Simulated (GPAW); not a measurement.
# Calculated records

**H2 in line between two Na chains: converging a transmission**

The cell holds 14 atoms: 12 Na and 2 H. Its edges and angles: a = 9.000 Å, b = 9.000 Å, c = 40.741 Å, α = 90.0°, β = 90.0°, γ = 90.0°. Regions: left lead, 6 atoms (6 Na); channel, 2 atoms (2 H); right lead, 6 atoms (6 Na). Vacuum lies along a and b. The structure is stacked along c, and the current runs across the ab planes.

| Quantity | Value |
| --- | --- |
| method | GPAW LCAO, PAW setups; Landauer transmission from Green's functions with principal layers (ASE), zero bias (and 1 further level or step) |
| program | GPAW 26.7.0 |
| settings of one run | DZP basis, LDA, grid spacing 0.2 Å, smearing width 0.1 eV, energies (-2, 2, 0.05) eV, broadening 0.0001 eV, 1×1×2 SCF mesh, 9 k-points along the leads, period 13.2 Å, temperature 77 K, bias (0.1, 0.2, 0.5, 1, 1.5, 2) V |
| cost | 14 runs, 16 min in all on 1 thread of Arm Neoverse V1, shared host (the runs of this entry) |
| notes | The geometry was built from estimated bond lengths and not relaxed, so the numbers describe this model structure. The currents use the zero-bias T(E) throughout, which holds only while the bias is small against the distance to the nearest feature. |
| conductance at the base settings | 0.686 G₀ |
| range over the density threshold (1.0e-6 to 0.1) | 0.686 to 0.695 G₀ |
| range over the periods in a principal layer (3 to 5) | 0.684 to 0.686 G₀ |
| range over the k-points along the junction cell (1 to 6) | 0.677 to 0.686 G₀ |
| range over the energy step (0.0125 to 0.2 eV) | 0.685 to 0.686 G₀ |

At the base settings the conductance, averaged at 77 K, is 0.686 G₀. In the density threshold, no value tried moves the conductance by 3 %.

[Hosts, paths, dates, database ids (printed as entryN), source tags and the programs' standing remarks are cut or masked in the printed files.]
